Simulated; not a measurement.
# Phonon-limited resistivity of Ac (Fm-3m)

How good a conductor is Ac (Fm-3m) when only phonons scatter, and how much computing does the answer need?

Method: DFT PBEsol, scalar-relativistic, plane waves, PAW.

## 1. Set-up

It takes space group Fm-3m (No. 225, cubic). Conventional cell: a = 5.311 Å, b = 5.311 Å, c = 5.311 Å, α = 90.00°, β = 90.00°, γ = 90.00°. Ac has 12 Ac at 3.76 Å nearest.

## 2. Single point at the fixed cell

The cubic cell is held at the measured volume, so this step is a single point, with the mesh and smearing of its input.

Contents of input.yaml:

```yaml
crystal:
  lattice:
    - [0.0, 2.6555, 2.6555]
    - [2.6555, 0.0, 2.6555]
    - [2.6555, 2.6555, 0.0]
  atoms:
    - { symbol: Ac, position: [0.0, 0.0, 0.0] }
kpoints:
  mp_grid: { grid: [10, 10, 10] }
hamiltonian:
  xc: pbesol
scf:
  occupations: { method: gaussian, width: 0.1 }
output:
  forces: true
  stress: true
  eigenvalues: true
  write_density: true
  write_potential: true
  elf: true
  volumetric_format: npy
```

Run with:

```sh
> dft run input.yaml --threads 4 --pin off --max-ram 8192MiB --backend cpu --events-out ev --progress --plain --runs-dir out
```

Numbers of over 12 decimals in the logs are rounded to 6 here.

The program printed:

```text
Engine: dft, aarch64-unknown-linux-gnu
Pseudopotentials: kind: paw
Pseudopotential: Ac, paw, valence charge 21, recommended cutoff 590 eV (normal), Ac.paw
Functional definition: PBEsol
  exchange = pbesol_x
  correlation = pbesol_c
Crystal: 1 atoms, lattice volume = 37.451 Å³
Basis set: ecut = 590 eV, 1243 PW (Γ), exchange–correlation on 72×72×72 points (8 copies of the dense FFT grid, shifted against one another)
Bands: 15, of which v1, the nominal top of the filled ones, is band 11 counted from 1 (10 counted from 0)
Symmetry: 48 space group operations
Space group: Fm-3m (ITA 225), of the structure as read, at distance tolerance 3.3e-5 Å
k-points: 47 of 1000
Non-local potential: Ac, projectors of the file, l = 0: 3, l = 1: 3, l = 2: 3, l = 3: 3
PAW form: soft (Blöchl's): semilocal exchange-correlation on the pseudo side does not see the compensation charge
PAW frozen core: Ac, regenerated for the run's functional, and the local potential with it (the file was generated under x = pbe(κ = 0.804, μ = 0.219515), c = pbe(β = 0.066725))
PAW one-centre angular grid: Ac, 590 points (default); XC on 64 Gauss nodes
Initial density: superposition of atomic densities (chi_scale 0.1, normalization cell)
Initial wavefunctions: pseudopotential atomic-orbital guess
Functional: x = pbesol(κ = 0.804, μ = 0.123457), c = pbesol(β = 0.046)
SCF iter   1: F=—  HF=-15858.365270 eV  |F-HF|=—  |Δ(HF+E_count)|=         —  Δρ=1.23e-2  dr2=8.64e-2  ethr=3.10e-3  ⟨swp⟩=8.0  Hψ=4694  notcnv=0
preconditioner: auto → Kerker (q_TF=auto, 2.478 Å⁻¹)  [metal: Δε(μ)=0.028 eV  Ē_g=13.077 eV  σ=0.100 eV  W_gap=0.16  n_scr=14 (ndim 8)  ℏωp=18.2 eV  f_vac=0.000  D(μ)=1.75/eV (n_scr^D=14)]
SCF iter   2: F=—  HF=-15858.340832 eV  |F-HF|=—  |Δ(HF+E_count)|=   2.44e-2  Δρ=7.51e-3  dr2=3.48e-2  ethr=4.12e-4  ⟨swp⟩=2.1  Hψ=1278  notcnv=0  defer=13
SCF iter   3: F=—  HF=-15858.325020 eV  |F-HF|=—  |Δ(HF+E_count)|=   1.58e-2  Δρ=1.39e-3  dr2=5.46e-4  ethr=1.66e-4  ⟨swp⟩=2.8  Hψ=1194  notcnv=0  defer=13
SCF iter   4: F=—  HF=-15858.324910 eV  |F-HF|=—  |Δ(HF+E_count)|=   1.10e-4  Δρ=3.38e-4  dr2=2.20e-5  ethr=2.60e-6  ⟨swp⟩=2.4  Hψ=1142  notcnv=0  defer=13
SCF iter   5: F=—  HF=-15858.324903 eV  |F-HF|=—  |Δ(HF+E_count)|=   7.05e-6  Δρ=7.17e-5  dr2=1.09e-6  ethr=1.05e-7  ⟨swp⟩=3.0  Hψ=1264  notcnv=0  defer=12
SCF iter   6: F=-15858.324903 eV  HF=-15858.324903 eV  |F-HF|=6.84e-10  |Δ(HF+E_count)|=   3.76e-7  Δρ=1.13e-5  dr2=2.94e-8  ethr=4.76e-10  ⟨swp⟩=13.7  Hψ=6946  notcnv=0
SCF 1 converged in 6 iterations: F = -15858.324903 eV  dr2 = 2.94e-8
  Residual-converged pass: ⟨swp⟩=1.0  Hψ=895  notcnv=0  max |occ|·‖R‖ = 7.0e-9 eV (tolerance 1.0e-8 eV)  dr2=2.94e-8  dr2_onsite=7.34e-11  max |Δocc| = 2.4e-11
  greatest PAW one-centre occupation: 0.994 electrons in one spin orbital (limit 2), on the Ac atom at site 0 (counted from 0), in its partial waves of l = 2
SCF converged after 6 iterations
Free energy (F): -15858.324903 eV
Harris-Foulkes:  -15858.324903 eV  (|F-HF|=6.84e-10)
Internal energy: -15858.316178 eV  (E = F + TS)
E sigma→0 (E₀):  -15858.320540 eV
Entropy (-TS):   -0.008725 eV (-8.725 meV/atom)
Fermi energy:    15.343935 eV
--- Per-component energies (eV) ---
  E_band       = -584.455542
  E_kinetic    = 398.775440
  E_local      = -3158.871638  (includes V_loc(G=0)·N_el)
  E_nonlocal   = 634.499009
  E_hartree    = 1101.680875
  E_xc         = -614.260037
  E_vxc        = -224.560992  (∫ρ·V_xc dr)
  E_paw        = -11479.370029  (= ΣΔE_a)
  E_vpaw       = -437.656786  (= ΣTr[D̂ρ^β])
  E_aug_tail   = 0.000800  (compensation charges beyond the density's cutoff)
  E_ewald      = -2741.008407
  E_core_change = 0.237809  (= ΣΔE_core)
  E_smearing   = -0.008725  (= −TS)
  E_closure    = 0.000000  (closes the sum)
  Σ components = -15858.324903   (vs F -15858.324903, Δ=0.00e0)
--- Forces (eV/Å), atoms counted from 1 ---
  atom   1  Ac     0.00000000     0.00000000     0.00000000
  max |Σ_I F_I| component: 1.31e-31 eV/Å
--- Stress (GPa, compression-positive) ---
        4.000635       0.000000       0.000000
       -0.000000       4.000635      -0.000000
       -0.000000       0.000000       4.000635
  P = ⅓ Tr σ = 4.0006 GPa (40.006 kbar)
--- Band table (eV; the first three rows and the last of 47) ---
  k-point 0: bands = [... 7 lower, 1.3007, 1.3007, 11.0434, 17.0308, 17.0308, 17.0308, 17.7561, 19.4619]
  k-point 1: bands = [... 7 lower, 1.2725, 1.2725, 11.4506, 16.3565, 17.1394, 17.1394, 18.5612, 19.0516]
  k-point 2: bands = [... 7 lower, 1.1999, 1.1999, 12.3448, 15.9239, 17.2725, 17.2725, 18.6527, 18.7332]
  k-point 46: bands = [... 7 lower, 0.0314, 0.4463, 14.1865, 15.2385, 16.9194, 17.3895, 19.9578, 20.0090]
```

Wall time 1.3 s (4 threads of Arm Neoverse V1, shared host); peak memory 0.4 GiB.

The column dr2 measures how far the density is from self-consistency, as an energy; F and HF (Harris–Foulkes) agree once it is small.

This step gave:

```
pressure          : 4.001 GPa
volume per atom   : 37.45 Å³
metallic on mesh  : yes
gap on the k-mesh : 0 eV
```

Electrostatic potential energy in the ac plane of the conventional cell at fractional y = 0.000, with atoms of Ac within 0.2 Å of it. With pseudopotentials it is smooth inside the atoms' cores, unlike the true potential.

Ten even steps from '0' (-115 eV) to '9' (19 eV), each cell a mean:
```
605899999999713
147999999999862
789999999999988
999999989999999
999998766899999
999987110489999
999984196079999
999985063179999
999997412689999
999999878899999
899999999999999
678999999999986
017899999999840
915899999999706
```
Columns run along a (5.3 Å; values clipped at the 3rd and 97th percentile), rows up along c (5.3 Å), edges of the conventional cell, whose origin can differ from the input's. Atoms in or near the plane, at fractional coordinates: Ac at (0.00, 0.00), Ac at (0.50, 0.50).

Valence density in the ac plane of the conventional cell at fractional y = 0.000, with atoms of Ac within 0.2 Å of it. It is the smooth field of the valence electrons, not physical close to the nuclei.

Values in e/Å³, 14 rows by 15 columns, each cell a mean:
```
11  7  2  0  0  0  0  0  0  0  0  0  1  4  9
 4  2  1  0  0  0  0  0  0  0  0  0  1  1  4
 1  1  0  0  0  0  0  0  0  0  0  0  0  0  1
 0  0  0  0  0  0  0  0  0  0  0  0  0  0  0
 0  0  0  0  0  1  1  2  1  1  0  0  0  0  0
 0  0  0  0  0  1  4  8  6  2  1  0  0  0  0
 0  0  0  0  1  2  9 19 11  5  1  0  0  0  0
 0  0  0  0  1  2  7 11 10  4  1  0  0  0  0
 0  0  0  0  0  1  2  4  3  1  1  0  0  0  0
 0  0  0  0  0  0  1  1  1  0  0  0  0  0  0
 0  0  0  0  0  0  0  0  0  0  0  0  0  0  0
 2  1  1  0  0  0  0  0  0  0  0  0  0  1  1
 8  4  1  0  0  0  0  0  0  0  0  0  1  2  7
19  8  2  1  0  0  0  0  0  0  0  0  1  5 11
```
Columns run along a (5.3 Å), rows up along c (5.3 Å), edges of the conventional cell, whose origin can differ from the input's. Atoms in or near the plane, at fractional coordinates: Ac at (0.00, 0.00), Ac at (0.50, 0.50).

ELF in the ac plane of the conventional cell at fractional y = 0.000, with atoms of Ac within 0.2 Å of it. It is the smooth field of the valence electrons, not physical close to the nuclei.

Ten even steps from '_' (0.02) to '@' (0.64), each cell a mean:
```
..++@@##--==**%%##++--++@@%%::
##@@@@++::--++++++==----##@@%%
@@%%++--::::------::::::==##@@
==--::::::--++****==::::::--==
------::==##@@@@@@%%++--::----
**++----**@@%%==++@@%%==--++**
%%##==--%%@@--__..##@@++--++%%
%%**==--##@@++..::%%@@++--++##
++==--::++@@@@##%%@@##----==++
----::::--++%%@@@@##==::::::--
**++--::::::--====--::::::==**
@@@@##==::----------::::++@@@@
==##@@**----++****++--==%%@@++
__--@@##--==##%%%%++--++@@##__
```
Columns run along a (5.3 Å), rows up along c (5.3 Å), edges of the conventional cell, whose origin can differ from the input's. Atoms in or near the plane, at fractional coordinates: Ac at (0.00, 0.00), Ac at (0.50, 0.50).

## 3. Ground state at the measured cell

The cubic cell is held at the measured volume, so this step is a single point, with the mesh and smearing of its input.

input.yaml, the sections that differ from step 2:

```yaml
scf:
  occupations: { method: methfessel_paxton, width: 0.2 }
output:
  forces: true
  stress: true
  eigenvalues: true
# crystal, kpoints, hamiltonian: as in step 2
```

The program printed:

```text
[the first part of the log is left out]
Internal energy: -15858.318284 eV  (E = F + TS)
E sigma→0 (E₀):  -15858.319694 eV
Entropy (-TS):   -0.001880 eV (-1.880 meV/atom)
Fermi energy:    15.353337 eV
[...]
--- Stress (GPa, compression-positive) ---
        3.970247      -0.000000      -0.000000
       -0.000000       3.970247       0.000000
        0.000000      -0.000000       3.970247
  P = ⅓ Tr σ = 3.9702 GPa (39.702 kbar)
--- Band table (eV; the first three rows and the last of 47) ---
[...]
```

The job ended after 1.4 s (4 threads; peak memory 0.4 GiB; 3.6 s of CPU time).

This step gave:

```yaml
pressure: 3.970 GPa
```

At 4.0 GPa the cell is away from the equilibrium volume of this level: left free, it would expand.

## 4. Lattice stability: q 2×2×2, k 6×6×6

Couplings are defined for a stable lattice alone, so phonons come first.

input.yaml, the sections that differ from step 3:

```yaml
kpoints:
  mp_grid: { grid: [6, 6, 6] }
output:
  eigenvalues: true
phonons:
  method: dfpt
  qmesh: [2, 2, 2]
  temperatures: { t_max: 400, t_step: 50 }
  qpath:
    path:
      - [[0.0, 0.0, 0.0], [0.5, 0.0, 0.5], [0.625, 0.25, 0.625]]
      - [[0.375, 0.375, 0.75], [0.0, 0.0, 0.0], [0.5, 0.5, 0.5], [0.5, 0.25, 0.75], [0.5, 0.0, 0.5]]
    npoints: 10
  masses: [{ species: Ac, mass: 227.028 }]
# crystal, hamiltonian, scf: as in step 3
```

The program printed:

```text
[...]
Crystal: 1 atoms, lattice volume = 37.451 Å³
Basis set: ecut = 590 eV, 1243 PW (Γ), exchange–correlation on 72×72×72 points (8 copies of the dense FFT grid, shifted against one another)
Bands: 15, of which v1, the nominal top of the filled ones, is band 11 counted from 1 (10 counted from 0)
Symmetry: 48 space group operations
k-points: 16 of 216
[...]
SCF iter   1: F=—  HF=-15858.365898 eV  |F-HF|=—  |Δ(HF+E_count)|=         —  Δρ=1.28e-2  dr2=8.85e-2  ethr=3.10e-3  ⟨swp⟩=7.8  Hψ=1536  notcnv=0
[...]
SCF iter   7: F=-15858.326451 eV  HF=-15858.326451 eV  |F-HF|=5.46e-12  |Δ(HF+E_count)|=  5.09e-11  S|Δr|=    0.00e0  Δρ=1.32e-7  dr2=2.48e-12  ethr=1.00e-12  ⟨swp⟩=10.0  Hψ=1736  notcnv=0
SCF 1 converged in 7 iterations: F = -15858.326451 eV  dr2 = 2.48e-12
[...]
NSCF: frozen V_eff on 16 k-points
[...]
DFPT response loops at q = (0, 0, 0) (fractional): preconditioner auto → Kerker (q_TF=auto, 2.478 Å⁻¹) (partly filled bands, converged f_vac=0.000); β = 1.00, the filter's whole step (`scf.mixing.beta` (0.50) is not read by the response loops under this deck's `scf.mixing.preconditioner`; to damp them name `kerker` or `kerker_dos`, under which they read `scf.mixing.beta`, and type it under 1.00, their step now; both keys bind the ground state too); Broyden in place of MSR1
[...]
SCF converged after 7 iterations
Stability not checked: this state was not tested for a lower state beside it, because cold or Methfessel-Paxton smearing, or corrected tetrahedra, fill the levels in a way that the test cannot read (fill_not_monotonic; see scf.lower_state_search)
Free energy (F): -15858.326451 eV
[...]
Internal energy: -15858.330436 eV  (E = F + TS)
E sigma→0 (E₀):  -15858.327447 eV
Entropy (-TS):   0.003985 eV (3.985 meV/atom)
Fermi energy:    15.262259 eV
[...]
--- Band table (eV; the first three rows and the last of 16) ---
  k-point 0: bands = [... 7 lower, 1.3178, 1.3178, 11.0429, 17.0451, 17.0451, 17.0451, 17.7818, 19.4699]
  k-point 1: bands = [... 7 lower, 1.2445, 1.2445, 12.0390, 16.0017, 17.2674, 17.2674, 18.7700, 18.7828]
  k-point 2: bands = [... 7 lower, 1.1030, 1.1030, 12.9877, 16.8786, 17.0017, 17.0017, 18.1443, 19.2095]
  k-point 15: bands = [... 7 lower, 0.1729, 0.4726, 13.8424, 14.7884, 17.5347, 17.8869, 19.9345, 20.0255]
--- Phonons (Γ-DFPT): 1 representative perturbation + reference (Σ response iterations 3) ---
  ASR residual: 4.406e-4 → 0.000e0 eV/Å²; symmetrization residual: 7.397e-11 eV/Å²
  ASR residual per site (eV/Å²): 4.41e-4
  Γ frequencies (cm⁻¹): 0.00 0.00 0.00
--- Phonons (arbitrary-q DFPT): 3 irreducible q on the 2×2×2 mesh ---
  q = [0.0000, 0.0000, 0.0000] (star 1, of the zone-centre solve; hermiticity 5.74e-9, symmetrization 1.68e-7): -0.00 -0.00 -0.00
  q = [0.0000, 0.0000, -0.5000] (star 4, 1 solved perturbation on 68 of 216 k-point pairs; hermiticity 7.41e-13, symmetrization 1.14e-11): 43.80 43.80 70.55
  q = [0.0000, -0.5000, -0.5000] (star 3, 2 solved perturbations in 76 linear systems a pass and spin channel, the states on 46 of 216 k-point pairs; hermiticity 9.70e-13, symmetrization 5.85e-12): 80.72 80.72 85.77
  sum rule: each row above includes the acoustic sum rule's correction from the zone centre's row sums; it moved no ω² by more than (0.73 cm⁻¹)²
  mesh force constants: q→R imaginary residual 0.00e0; ASR residual 4.406e-4 → 0.000e0 eV/Å²; symmetrization residual 1.332e-15 eV/Å²
  interpolated dispersion: 62 rows × 3 modes
  density of states and harmonic sums: on the 20×20×20 q-mesh, interpolated from the force constants of a 2×2×2 supercell (no non-analytic term)
  largest difference from the sums on the solved wave vectors: F 2.56e-2 eV, S 9.63e-5 and C_V 3.23e-5 eV/K
  zero-point energy: 0.011443 eV/cell   skipped modes (ω ≤ 0): 3   left out of the sums: 1.25e-4 of the cell's modes: C_V's classical limit lies that fraction below 3 k_B per atom; for a crystal, a wire or a layer, F and S can be off by more, and a phonons.interpolated_qmesh denser along its periods is the remedy for the sampling
```

Run time: 7.7 s. Hardware: 4 threads; peak memory 0.66 GiB.

Numbers from this step:

```
zero point energy                                                              : 0.01144 eV/cell
share of imaginary modes in the plain interpolation between solved wavevectors : 0
highest frequency, solved or plainly interpolated                              : 85.8 cm⁻¹
Debye temperature (second moment)                                              : 118 K
```

Solved on the 2×2×2 mesh alone; all other wavevectors are interpolated. Phonon branches along the path, in cm⁻¹:

```
    point  branch 1  branch 2  branch 3
        Γ         0         0         0
  halfway        50        50        54
        X        81        81        86
  halfway        79        80        84
        U        72        79        79
jump to K        72        79        79
  halfway        38        48        57
        Γ         0         0         0
  halfway        31        31        50
        L        44        44        71
  halfway        60        64        76
        W        76        79        79
  halfway        78        79        83
        X        81        81        86
```

The phonon branches as a text plot (rows in cm⁻¹):

```
     84 |           *****                                     ***
     80 |         *********                             *********
     77 |         **   **  *                          ** *****
     73 |        *       ****                      ***  **
     70 |        *          ***                 ***    **
     66 |       *          *                   *       *
     63 |                   ****              *       *
     59 |       *                                    **
     55 |      *             ****            *       *
     52 |      *                                    *
     48 |                       **          *      *
     45 |    **                *                ***
     41 |    **                            *   *
     38 |                       ****          *
     34 |   *                                *
     30 |   *                    ***      * *
     27 |                           *      *
     23 |                         **     *
     20 |  *                        *     *
     16 |                           *
     13 |                            *  **
      9 | *                          *
      5 |                               *
      2 |*                            **
         Γ           X  U|K            Γ         L        W     X
```

Lowest modes at the softest wavevector of the mesh. Modes at q = (0.500, 0.000, 0.000):

```
mode  frequency (cm⁻¹)
   1              43.8
   2              43.8
   3              70.6
```

Displacements in mode 1 (43.8 cm⁻¹), the largest set to 1, in the home cell:
```
Ac1  0.00 -1.00  1.00
```

Displacements in mode 3 (70.6 cm⁻¹), the largest set to 1, in the home cell:
```
Ac1 -1.00  1.00  1.00
```

Among the solved wavevectors the lowest mode, translations apart, is 43.8 cm⁻¹, so these are real on this k mesh.

[end of part 1 of 4]

[Logs are printed without paths, hosts, clocks, repeated set-up lines and the standing remarks that a program may print on its own settings, such as how far it seeks lower states.]

[Hosts, paths, dates, database ids (printed as entryN), source tags and the programs' standing remarks are cut or masked in the printed files.]
